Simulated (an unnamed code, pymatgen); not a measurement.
## An unknown phase: cell and symmetry from its lines

A single-phase powder gives the lines below with X-rays of λ = 0.3542 Å. It contains Cd and Cu. Its calculated density is 8.60 g/cm³.

The pattern is calculated, not measured: kinematic powder X-ray diffraction, neutral independent atoms without anomalous dispersion, Lorentz-polarisation factor of an unpolarised beam without monochromator (pymatgen; no thermal factor). Listed are all lines between 1° and 19°.

2θ in degrees (relative intensity): 4.764 (3.5), 6.739 (3.0), 8.255 (100), 9.535 (51), 10.664 (1.8), 11.685 (1.4), 13.501 (37), 14.324 (1.0), 15.103 (0.7), 15.845 (44), 16.554 (13), 17.235 (0.5), 17.891 (0.9)

Q: What are the crystal system, the lattice parameters and the possible space groups?

Take 1/d² = (2 sin θ/λ)² for each line. The values are whole multiples N of one number, 0.055064 Å⁻², so the metric is cubic with N = h² + k² + l².

| 2θ (°) | 1/d² (Å⁻²) | N | hkl | a = d√N (Å) |
| --- | --- | --- | --- | --- |
| 4.764 | 0.05507 | 1 | 100 | 4.2611 |
| 6.739 | 0.11014 | 2 | 110 | 4.2613 |
| 8.255 | 0.16517 | 3 | 111 | 4.2618 |
| 9.535 | 0.22024 | 4 | 200 | 4.2617 |
| 10.664 | 0.27532 | 5 | 210 | 4.2615 |
| 11.685 | 0.33038 | 6 | 211 | 4.2616 |
| 13.501 | 0.44053 | 8 | 220 | 4.2614 |
| 14.324 | 0.49559 | 9 | 221, 300 | 4.2615 |
| 15.103 | 0.55064 | 10 | 310 | 4.2615 |
| 15.845 | 0.60572 | 11 | 311 | 4.2615 |
| 16.554 | 0.66075 | 12 | 222 | 4.2616 |
| 17.235 | 0.71582 | 13 | 320 | 4.2616 |
| 17.891 | 0.77089 | 14 | 321 | 4.2615 |

Cell: a = 4.262 Å; volume 77.4 Å³.

In the true structure no condition holds for general hkl: the lattice is primitive. The space group sets no further condition on zones or rows. Absences alone leave P23, Pm-3, P432, P-43m and Pm-3m; intensities must choose among them.

The cell's mass is ρV/1.6605 = 401 u, which 1 × Cd3Cu (400.78 u each) matches.

The pattern was computed from this structure, Cd3Cu, Pm-3m (no. 221):

| site | atom | x | y | z |
| --- | --- | --- | --- | --- |
| 3c | Cd | 1/2 | 1/2 | 0 |
| 1a | Cu | 0 | 0 | 0 |

A made-up structure: cell and coordinates come from a PBE relaxation of a made-up starting structure.

Wall times of the underlying runs (Cd3Cu), all on 4 threads of Intel Xeon Platinum 8259CL at 2.50GHz (Skylake/Cascade Lake), shared host:

| program | run | level | atoms | k-mesh | cutoff | wall time |
| --- | --- | --- | --- | --- | --- | --- |
| pymatgen | X-ray powder pattern | – | – | – | – | 1.7 s |
| unnamed code | cell relaxation | PBE, spin-polarised | 4 | 6×6×6 | 420 eV | 8.2 s |

[A formula made up here can match a known compound.]
